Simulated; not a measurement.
# BiCl3 (model cell, started as ReO3 type): following an unstable mode

Which phase does BiCl3 (model cell, started as ReO3 type) fall into along its unstable mode, and how much energy does it gain?

Method: DFT PBE, scalar-relativistic, plane waves, PAW.

The structure was built from a prototype and need not be the compound's stable phase.

**1. The structure**

It takes space group Pm-3m (No. 221, cubic). The conventional cell has a = 5.445 Å, b = 5.445 Å, c = 5.445 Å, α = 90.00°, β = 90.00°, γ = 90.00°. Nearest to Bi lie 6 Cl at 2.72 Å. Nearest to Cl lie 2 Bi at 2.72 Å. Farther neighbours and most contacts between anions are not listed.

**2. Phonons on a q mesh**

The cell comes from relaxations at this level that are not shown. Stability and thermal properties need the whole zone. Linear response on a 2×2×2 q mesh gives force constants as far as a supercell of that size would, and the tensors from the zone-centre run are typed in so that the long-range dipole term is interpolated apart.

Input file input.yaml:

```yaml
crystal:
  lattice:
    - [5.4453001121, 0.0, 0.0]
    - [0.0, 5.4453001121, 0.0]
    - [0.0, 0.0, 5.4453001121]
  atoms:
    - { symbol: Bi, position: [0.0, 0.0, 0.0] }
    - { symbol: Cl, position: [0.5, 0.0, 0.0] }
    - { symbol: Cl, position: [0.0, 0.5, 0.0] }
    - { symbol: Cl, position: [0.0, 0.0, 0.5] }
kpoints:
  mp_grid: { grid: [4, 4, 4] }
hamiltonian:
  xc: pbe
scf:
  occupations: { method: fixed }
output:
  eigenvalues: true
phonons:
  method: dfpt
  qmesh: [2, 2, 2]
  temperatures: { t_max: 1000, t_step: 50 }
  qpath:
    path:
      - [[0.0, 0.0, 0.0], [0.0, 0.5, 0.0], [0.5, 0.5, 0.0], [0.0, 0.0, 0.0], [0.5, 0.5, 0.5], [0.0, 0.5, 0.0]]
      - [[0.5, 0.5, 0.5], [0.5, 0.5, 0.0]]
    npoints: 10
  non_analytic_term:
    high_frequency_dielectric_tensor: [[5.2808, 0.0, 0.0], [0.0, 5.2808, 0.0], [0.0, 0.0, 5.2808]]
    born_effective_charges:
      - { species: Bi, tensor: [[6.6036, 0.0, 0.0], [0.0, 6.6036, 0.0], [0.0, 0.0, 6.6036]] }
      - { species: Cl, tensor: [[-5.8668, 0.0, 0.0], [0.0, -0.3684, 0.0], [0.0, 0.0, -0.3684]] }
      - { species: Cl, tensor: [[-0.3684, 0.0, 0.0], [0.0, -5.8668, 0.0], [0.0, 0.0, -0.3684]] }
      - { species: Cl, tensor: [[-0.3684, 0.0, 0.0], [0.0, -0.3684, 0.0], [0.0, 0.0, -5.8668]] }
    source: "zone-centre run at this cell"
```

Started as:

```
dft run input.yaml --threads 4 --pin off --max-ram 7168MiB --backend cpu --events-out ev --progress --plain --runs-dir out
```

Numbers of over 12 decimals in the logs are rounded to 6 here.

Log:

```text
Engine: dft, aarch64-unknown-linux-gnu
Pseudopotentials: kind: paw
Pseudopotential: Bi, paw, valence charge 15, recommended cutoff 420 eV (normal), Bi.paw
Pseudopotential: Cl, paw, valence charge 7, recommended cutoff 420 eV (normal), Cl.paw
Functional definition: PBE
  parameter kappa = 0.804
  parameter beta = 0.066725
  exchange = pbe_x(kappa = kappa, mu = beta*pi^2/3)
  correlation = pbe_c(beta = beta)
Crystal: 4 atoms, lattice volume = 161.460 Å³
Basis set: ecut = 420 eV, 3119 PW (Γ), exchange–correlation on 80×80×80 points (8 copies of the dense FFT grid, shifted against one another)
Bands: 22, of which v1, the nominal top of the filled ones, is band 18 counted from 1 (17 counted from 0)
Symmetry: 48 space group operations
k-points: 10 of 64
Non-local potential: Bi, projectors of the file, l = 0: 2, l = 1: 2, l = 2: 2, l = 3: 2
Non-local potential: Cl, projectors of the file, l = 0: 2, l = 1: 2, l = 2: 2
PAW form: soft (Blöchl's): semilocal exchange-correlation on the pseudo side does not see the compensation charge
PAW one-centre angular grid: Bi, 590 points (default); XC on 64 Gauss nodes
PAW one-centre angular grid: Cl, 110 points (default); XC on 64 Gauss nodes
Initial density: superposition of atomic densities (neutral atoms: chi_scale 0, normalization atom), corrected by the library's trained network
Initial wavefunctions: pseudopotential atomic-orbital guess
Functional: x = pbe(κ = 0.804, μ = 0.219515), c = pbe(β = 0.066725)
SCF iter   1: F=—  HF=-15638.665288 eV  |F-HF|=—  |Δ(HF+E_count)|=         —  Δρ=1.53e-3  dr2=1.14e-2  ethr=1.77e-3  ⟨swp⟩=5.2  Hψ=973  notcnv=0  defer=15
preconditioner: auto → Resta (q_TF=auto, 2.125 Å⁻¹)  ε∞=3.2  [insulator: Δε(μ)=1.310 eV  Ē_g=10.083 eV  n_scr=26 (ndim 8)  ℏωp=14.9 eV  f_vac=0.301  ε∞_Penn≈3.2  vacuum switching on, ρ_ref=7.4e-3 e/Å³]
SCF iter   2: F=—  HF=-15638.665173 eV  |F-HF|=—  |Δ(HF+E_count)|=   1.15e-4  Δρ=7.32e-4  dr2=2.67e-3  ethr=3.15e-5  ⟨swp⟩=3.0  Hψ=458  notcnv=0  defer=15
SCF iter   3: F=—  HF=-15638.666407 eV  |F-HF|=—  |Δ(HF+E_count)|=   1.23e-3  Δρ=2.43e-4  dr2=2.75e-4  ethr=7.42e-6  ⟨swp⟩=2.8  Hψ=368  notcnv=0  defer=15
SCF iter   4: F=—  HF=-15638.666322 eV  |F-HF|=—  |Δ(HF+E_count)|=   8.45e-5  Δρ=7.19e-5  dr2=1.07e-5  ethr=7.64e-7  ⟨swp⟩=2.9  Hψ=401  notcnv=0  defer=15
SCF iter   5: F=—  HF=-15638.666315 eV  |F-HF|=—  |Δ(HF+E_count)|=   7.13e-6  Δρ=1.30e-5  dr2=4.73e-7  ethr=2.97e-8  ⟨swp⟩=2.3  Hψ=300  notcnv=0  defer=14
SCF iter   6: F=—  HF=-15638.666309 eV  |F-HF|=—  |Δ(HF+E_count)|=   6.11e-6  Δρ=2.97e-6  dr2=1.11e-8  ethr=1.31e-9  ⟨swp⟩=2.0  Hψ=395  notcnv=0  defer=12
SCF iter   7: F=—  HF=-15638.666309 eV  |F-HF|=—  |Δ(HF+E_count)|=   8.59e-9  Δρ=6.58e-7  dr2=7.05e-10  ethr=3.07e-11  ⟨swp⟩=2.0  Hψ=400  notcnv=0  defer=12
SCF iter   8: F=—  HF=-15638.666309 eV  |F-HF|=—  |Δ(HF+E_count)|=  1.53e-10  Δρ=1.09e-7  dr2=2.54e-11  ethr=1.96e-12  ⟨swp⟩=2.0  Hψ=400  notcnv=0  defer=12
SCF iter   9: F=-15638.666309 eV  HF=-15638.666309 eV  |F-HF|=7.28e-12  |Δ(HF+E_count)|=  1.09e-11  Δρ=9.01e-9  dr2=1.03e-13  ethr=1.00e-12  ⟨swp⟩=10.8  Hψ=1488  notcnv=0
SCF 1 converged in 9 iterations: F = -15638.666309 eV  dr2 = 1.03e-13
  greatest PAW one-centre occupation: 0.991 electrons in one spin orbital (limit 2), on the Bi atom at site 0 (counted from 0), in its partial waves of l = 2
NSCF: frozen V_eff on 10 k-points
NSCF: frozen V_eff on 27 k-points
DFPT response loops at q = (0, 0, 0) (fractional): preconditioner auto → none (the input reference at scf.mixing.eps_inf says where Resta's filter doesn't serve); β = 0.50; Broyden in place of MSR1
NSCF: frozen V_eff on 54 k-points
DFPT response loops at q = (0, 0, -0.5) (fractional): mixed as the last ones told, above
NSCF: frozen V_eff on 54 k-points
DFPT response loops at q = (0, -0.5, -0.5) (fractional): mixed as the last ones told, above
NSCF: frozen V_eff on 54 k-points
DFPT response loops at q = (-0.5, -0.5, -0.5) (fractional): mixed as the last ones told, above
SCF converged after 9 iterations
Free energy (F): -15638.666309 eV
Harris-Foulkes:  -15638.666309 eV  (|F-HF|=7.28e-12)
Internal energy: -15638.666309 eV  (E = F + TS)
E sigma→0 (E₀):  -15638.666309 eV
Fermi energy:    0.563927 eV
--- Per-component energies (eV) ---
  E_band       = -353.951448
  E_kinetic    = 780.755504
  E_local      = -3510.196349  (includes V_loc(G=0)·N_el)
  E_nonlocal   = 649.272444
  E_hartree    = 1255.864343
  E_xc         = -471.941842
  E_vxc        = -508.838624  (∫ρ·V_xc dr)
  E_paw        = -12640.508575  (= ΣΔE_a)
  E_vpaw       = -276.672971  (= ΣTr[D̂ρ^β])
  E_aug_tail   = -0.000144  (compensation charges beyond the density's cutoff)
  E_ewald      = -1701.911690
  E_smearing   = -0.000000  (= −TS)
  E_closure    = -0.000000  (closes the sum)
  Σ components = -15638.666309   (vs F -15638.666309, Δ=0.00e0)
--- Band table (eV; the first three rows and the last of 10) ---
  k-point 0: bands = [... 14 lower, -0.9445, -0.8968, -0.8968, -0.8968, 6.1039, 6.5240, 6.5240, 6.5240]
  k-point 1: bands = [... 14 lower, -0.9902, -0.9323, -0.9156, -0.9156, 4.7441, 6.1988, 6.1988, 6.5984]
  k-point 2: bands = [... 14 lower, -0.9672, -0.9448, -0.9160, -0.9160, 2.8725, 5.9900, 5.9900, 7.6647]
  k-point 9: bands = [... 14 lower, -0.4286, -0.4286, -0.4286, 0.5639, 1.8304, 1.8304, 1.8304, 7.4442]
--- Phonons (Γ-DFPT): 3 representative perturbations + reference (Σ response iterations 9) ---
  ASR residual: 3.503e-5 → 0.000e0 eV/Å²; symmetrization residual: 1.068e-5 eV/Å²
  ASR residual per site (eV/Å²): 2.51e-5 3.50e-5 3.50e-5 3.50e-5
  Γ frequencies (cm⁻¹): -96.94 -96.94 -96.94 0.00 0.00 0.00 2.59 2.59 2.59 39.40 39.40 39.40
--- Phonons (arbitrary-q DFPT): 4 irreducible q on the 2×2×2 mesh ---
  q = [0.0000, 0.0000, 0.0000] (star 1, of the zone-centre solve; hermiticity 1.35e-5, symmetrization 9.37e-12): -96.94 -96.94 -96.94 -0.00 0.00 0.00 2.59 2.59 2.59 39.40 39.40 39.40
  q = [0.0000, 0.0000, -0.5000] (star 3, 7 solved perturbations in 171 linear systems a pass and spin channel, the states on 27 of 64 k-point pairs; hermiticity 3.10e-6, symmetrization 8.28e-13): -93.86 -93.86 16.60 16.60 28.97 38.01 38.01 40.97 40.97 44.02 118.19 272.45
  q = [0.0000, -0.5000, -0.5000] (star 3, 7 solved perturbations in 171 linear systems a pass and spin channel, the states on 27 of 64 k-point pairs; hermiticity 2.58e-6, symmetrization 8.72e-14): -90.60 -42.84 36.47 36.47 40.26 40.26 40.36 75.37 117.14 117.14 213.81 285.33
  q = [-0.5000, -0.5000, -0.5000] (star 1, 3 solved perturbations in 63 linear systems a pass and spin channel, the states on 27 of 64 k-point pairs; hermiticity 2.78e-13, symmetrization 5.78e-13): -42.98 -42.98 -42.98 74.06 74.06 74.06 118.28 118.28 118.28 212.41 212.41 295.56
  sum rule: each row above includes the acoustic sum rule's correction from the zone centre's row sums; it moved no ω² by more than (0.52 cm⁻¹)²
  mesh force constants: q→R imaginary residual 5.36e-47; ASR residual 3.503e-5 → 0.000e0 eV/Å²; symmetrization residual 4.441e-15 eV/Å²
  interpolated dispersion: 63 rows × 12 modes
  density of states and harmonic sums: on the 12×12×12 q-mesh, interpolated from the force constants of a 2×2×2 supercell (with the dipole–dipole term of supplied tensors)
  largest difference from the sums on the solved wave vectors: F 1.61e-1 eV, S 1.61e-4 and C_V 3.23e-5 eV/K
  zero-point energy: 0.053069 eV/cell   skipped modes (ω ≤ 0): 221, of them read as no rigid motion or as one in doubt: 218 (2.628e0 modes/cell left out, lowest -96.94 cm⁻¹)   left out of the sums: 2.19e-1 of the cell's modes: C_V's classical limit lies that fraction below 3 k_B per atom; for a crystal, a wire or a layer, F and S can be off by more, and a phonons.interpolated_qmesh denser along its periods is the remedy for the sampling
```

The job ended after 40 s (4 threads of Arm Neoverse V2, shared host; peak memory 0.72 GiB; 2.5 min of CPU time).

Reading the cycles: dr2 is the Hartree energy of the density residual (eV), the measure of convergence; HF is the Harris–Foulkes estimate of the energy, which meets the free energy F at convergence.

A gap read on the k-mesh alone can miss the band edges.

Numbers from this step:

| Property | Result |
| --- | --- |
| gap on the k-mesh | 1.266 eV |
| volume per atom | 40.37 Å³ |
| sum-rule residual before enforcement | 3.50e-5 eV/Å² |
| lowest frequency on the path | -96.94 cm⁻¹ |
| point group | m-3m |
| highest frequency on the path or at a solved wavevector | 295.6 cm⁻¹ |
| highest optical mode at the zone centre (no LO-TO term) | 39.4 cm⁻¹ |
| lowest optical zone-centre mode | -96.94 cm⁻¹ |
| lowest mode on the q mesh (acoustic modes at Γ apart) | -96.94 cm⁻¹ |

Frequencies (cm⁻¹) solved at each irreducible wavevector; negative means imaginary. Frequencies by wavevector, by row:

| q in reciprocal lattice units | star | mode 1 | mode 2 | mode 3 | mode 4 | mode 10 | mode 11 | mode 12 |
| --- | --- | --- | --- | --- | --- | --- | --- | --- |
| 0 0 0 | 1 | -96.9 | -96.9 | -96.9 | 0 | 39.4 | 39.4 | 39.4 |
| 0 0 -0.5 | 3 | -93.9 | -93.9 | 16.6 | 16.6 | 44 | 118.2 | 272.4 |
| 0 -0.5 -0.5 | 3 | -90.6 | -42.8 | 36.5 | 36.5 | 117.1 | 213.8 | 285.3 |
| -0.5 -0.5 -0.5 | 1 | -43 | -43 | -43 | 74.1 | 212.4 | 212.4 | 295.6 |

Interpolated from a 2×2×2 q mesh, with the LO-TO term (at Γ the limit along the path; where Γ stands inside the path, tables give the limit on arrival). Phonon branches along the path, in cm⁻¹:

```csv
point,branch 1,branch 2,branch 3,branch 4,branch 9,branch 10,branch 11,branch 12
Γ,-97,-97,0,0,33,39,39,244
halfway,-95,-95,12,12,41,41,87,258
X,-94,-94,17,17,41,44,118,272
halfway,-92,-31,28,29,71,116,156,273
M,-91,-43,36,36,117,117,214,285
halfway,-94,-26,25,26,56,88,138,252
Γ,-97,-97,0,0,33,39,39,244
halfway,-27,-24,-24,54,88,141,141,250
R,-43,-43,-43,74,118,212,212,296
halfway,-33,-28,-24,56,117,144,166,274
X,-94,-94,17,17,41,44,118,272
jump to R,-43,-43,-43,74,118,212,212,296
halfway,-43,-31,-31,65,118,153,213,286
M,-91,-43,36,36,117,117,214,285
```

Symmetry leaves 4 wavevectors to solve. The lowest mode among them, the acoustic zeros apart, lies at Γ and is imaginary, 96.9i cm⁻¹, so the energy falls along it.

**3. The mode frozen in, largest atomic shift 0 Å**

The mode followed lies at Γ with frequency 96.9i cm⁻¹ and is 3-fold degenerate, the softest among the wavevectors solved. At small amplitude the distorted cell has space group no. 38 by a symmetry search on the positions. The undistorted cell that holds it gives the zero of energy on the same k mesh.

input.yaml, the sections that differ from step 2:

```yaml
scf:
  occupations: { method: gaussian, width: 0.02 }
output:
  forces: true
  stress: true
  eigenvalues: true
# crystal, kpoints, hamiltonian: as in step 2
# phonons: removed
```

Log:

```text
[...]
Crystal: 4 atoms, lattice volume = 161.460 Å³
Basis set: ecut = 420 eV, 3119 PW (Γ), exchange–correlation on 80×80×80 points (8 copies of the dense FFT grid, shifted against one another)
Bands: 22, of which v1, the nominal top of the filled ones, is band 18 counted from 1 (17 counted from 0)
Symmetry: 48 space group operations
[...]
k-points: 10 of 64
[...]
--- Band table (eV; the first three rows and the last of 10) ---
  k-point 0: bands = [... 14 lower, -0.9445, -0.8968, -0.8968, -0.8968, 6.1039, 6.5240, 6.5240, 6.5240]
  k-point 1: bands = [... 14 lower, -0.9902, -0.9323, -0.9156, -0.9156, 4.7442, 6.1988, 6.1988, 6.5983]
  k-point 2: bands = [... 14 lower, -0.9672, -0.9448, -0.9160, -0.9160, 2.8725, 5.9900, 5.9900, 7.6647]
  k-point 9: bands = [... 14 lower, -0.4285, -0.4285, -0.4285, 0.5639, 1.8304, 1.8304, 1.8304, 7.4441]
[key lines of the parts left out:]
SCF converged after 6 iterations
Free energy (F): -15638.666309 eV
Fermi energy:    1.197019 eV
P = ⅓ Tr σ = -0.0074 GPa (-0.074 kbar)
```

The job ended after 0.64 s (4 threads; peak memory 0.41 GiB; 2.1 s of CPU time).

This step gave:

```yaml
pressure: -0.007399 GPa
gap_on_the_k_mesh: 1.267 eV
energy_from_the_undistorted_cell: 0 meV/atom
```

At this level the gap is 1.27 eV on the k-mesh of the self-consistent run, which can miss the band edges.

**4. The mode frozen in, largest atomic shift 0.14 Å**

The atoms are moved along the unstable eigenvector, the largest shift by 0.14 Å, with the cell fixed.

input.yaml, the sections that differ from step 3:

```yaml
crystal:
  lattice:
    - [5.4453001121, 0.0, 0.0]
    - [0.0, 5.4453001121, 0.0]
    - [0.0, 0.0, 5.4453001121]
  atoms:
    - { symbol: Bi, position: [0.0, 0.0059994113, 0.0059994113] }
    - { symbol: Cl, position: [0.5, -0.0050820013, -0.0050820013] }
    - { symbol: Cl, position: [0.0, 0.4747970248, -0.0050820013] }
    - { symbol: Cl, position: [0.0, -0.0050820013, 0.4747970248] }
# kpoints, hamiltonian, scf, output: as in step 3
```

Log:

```text
[...]
Crystal: 4 atoms, lattice volume = 161.460 Å³
Basis set: ecut = 420 eV, 3119 PW (Γ), exchange–correlation on 80×80×80 points (8 copies of the dense FFT grid, shifted against one another)
Bands: 22, of which v1, the nominal top of the filled ones, is band 18 counted from 1 (17 counted from 0)
Symmetry: 4 space group operations
[...]
k-points: 21 of 64 (time reversal used)
[...]
--- Band table (eV; the first three rows and the last of 21) ---
  k-point 0: bands = [... 14 lower, -0.9951, -0.9727, -0.8633, -0.8608, 6.0859, 6.5556, 6.6329, 6.7109]
  k-point 1: bands = [... 14 lower, -0.9929, -0.9807, -0.9047, -0.8612, 4.9261, 6.2538, 6.3485, 6.5811]
  k-point 2: bands = [... 14 lower, -0.9999, -0.9785, -0.9459, -0.8492, 3.1296, 6.0558, 6.1439, 7.6224]
  k-point 20: bands = [... 14 lower, -0.5209, -0.4478, -0.4286, 0.5440, 1.9655, 2.1402, 2.1497, 7.4257]
[key lines of the parts left out:]
SCF converged after 6 iterations
Free energy (F): -15638.676697 eV
Fermi energy:    1.254791 eV
P = ⅓ Tr σ = 0.7953 GPa (7.953 kbar)
```

It took 1.5 s on 4 threads; peak memory 0.4 GiB; 5.3 s of CPU time.

Numbers from this step:

- pressure: 0.7953 GPa
- gap on the k-mesh: 1.421 eV
- energy from the undistorted cell: -2.597 meV/atom

The energy, extrapolated to zero smearing, is -2.60 meV/atom against the undistorted cell.

The run ends at a pressure of 0.80 GPa, with forces up to 0.094 eV/Å.

**5. Energy along the mode, all amplitudes (two of the runs are shown above)**

An imaginary frequency means negative curvature, so the energy should fall and then rise again as anharmonic terms take over.

This step gave:

```yaml
depth_at_the_lowest_point_sampled: 2.597 meV/atom
largest_atomic_shift_at_that_point: 0.14 Å
```

Table of energy from the parent by largest atomic shift:

```
largest atomic shift (Å)  energy from the parent (meV/atom)
                  0.0000                                  0
                  0.0400                             -0.627
                  0.0800                              -2.04
                  0.1400                              -2.60
                  0.2200                               11.2
```

Displacement at unit largest shift by atom:

| atom | x (Å) | y (Å) | z (Å) | size |
| --- | --- | --- | --- | --- |
| Bi1 | 0.000 | 0.233 | 0.233 | 0.330 |
| Cl2 | 0.000 | -0.198 | -0.198 | 0.280 |
| Cl3 | 0.000 | -0.980 | -0.198 | 1.000 |
| Cl4 | 0.000 | -0.198 | -0.980 | 1.000 |

The lowest of the steps tried is at 0.14 Å, 2.60 meV/atom below the parent; the bottom of the well need not coincide with a step.

(Part 1 of 3 ends here.)

[Logs are printed without paths, hosts, clocks, repeated set-up lines and the standing remarks that a program may print on its own settings, such as how far it seeks lower states.]

[Hosts, paths, dates, database ids (printed as entryN), source tags and the programs' standing remarks are cut or masked in the printed files.]
